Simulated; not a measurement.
# Al/AlN/Au: predicting the conductance of a thicker barrier

How it was computed: unnamed code, plane waves with PAW datasets, PBE. Interfaces are relaxed in a short slab (with D3(BJ) where the barrier is layered), set between ideal electrode layers that go on as semi-infinite leads, and the zero-bias conductance G at 300 K comes from T(E) on a typed mesh. The error is the largest of the program's estimates from energy step, mesh, the leads' potential steps and neutrality; its separate bound for narrow resonances between the energies solved isn't counted and can be far larger. The lower electrode is Al (fcc 111), the upper Au (fcc 111) and the barrier AlN (rock salt 111), on a net of side 2.857 Å; d is the distance between the electrodes' last planes.

The runs shown:

| planes in the barrier | d (Å) | G (S/m²) | error (%) | lead step (meV) |
| --- | --- | --- | --- | --- |
| 5 | 8.07 | 1.45e14 | 11 | 17 |
| 7 | 10.44 | 5.07e13 | 21 | 18 |
| 9 | 12.81 | 2.27e13 | 28 | 18 |
| 11 | 15.18 | 1.05e13 | 32 | 18 |

**Question.** A further run has 13 planes, d = 17.55 Å. Fit G ∝ exp(−βd) to the rows shown and predict its conductance.

A: Take y = ln G: 32.61, 31.56, 30.75 and 29.98. The means are d = 11.62 Å and y = 31.23; Σ(Δd Δy) = −10.29 and Σ(Δd)² = 28.08, so the slope is −0.367 Å⁻¹ (β = 0.367 Å⁻¹). At d = 17.55 Å, y = 31.23 − 0.367 × 5.93 = 29.05, or G = 4.15e12 S/m².

What the calculation gave: The run gave 4.18e12 S/m², with an error estimate of 36 % and a lead step of 18 meV. The prediction is 0.993 times that, a miss under 10 %.

Caveats: The interfaces are ideal, one cell wide, strained to a common net and relaxed from one registry with their symmetry kept. PBE's gaps are too small, so true decay constants are likely larger where the Fermi level lies deep in a gap. No spin-orbit coupling, phonons, disorder or image charges enter. The rows shown are chosen by tests on error estimates (under 100 to 120 %), lead steps (under 150 meV, though the program warns over 25), intact interfaces and, for fits, a steady trend in the rows shown; the data set holds 414 series of this kind, and not all pass.

Measured cost of this study's runs, whether or not they are used above (PBE, cutoff 420 eV), all on 4 threads of Arm Neoverse V1, shared host:

| run | formula | atoms | k-mesh | wall time |
| --- | --- | --- | --- | --- |
| cell relaxation | Al | 3 | 18×18×4 | 5 s |
| cell relaxation | Au | 3 | 18×18×4 | 14 s |
| relaxation of atoms | Al8Au4N5 | 17 | 12×12×1 | 63 s |
| SCF and transmission | Al10Au8N3 | 21 | 12×12×1 | 87 s |
| SCF and transmission | Al11Au8N4 | 23 | 12×12×1 | 97 s |
| SCF and transmission | Al12Au8N5 | 25 | 12×12×1 | 1.8 min |
| SCF and transmission | Al13Au8N6 | 27 | 12×12×1 | 2 min |
| SCF and transmission | Al14Au8N7 | 29 | 12×12×1 | 2.3 min |
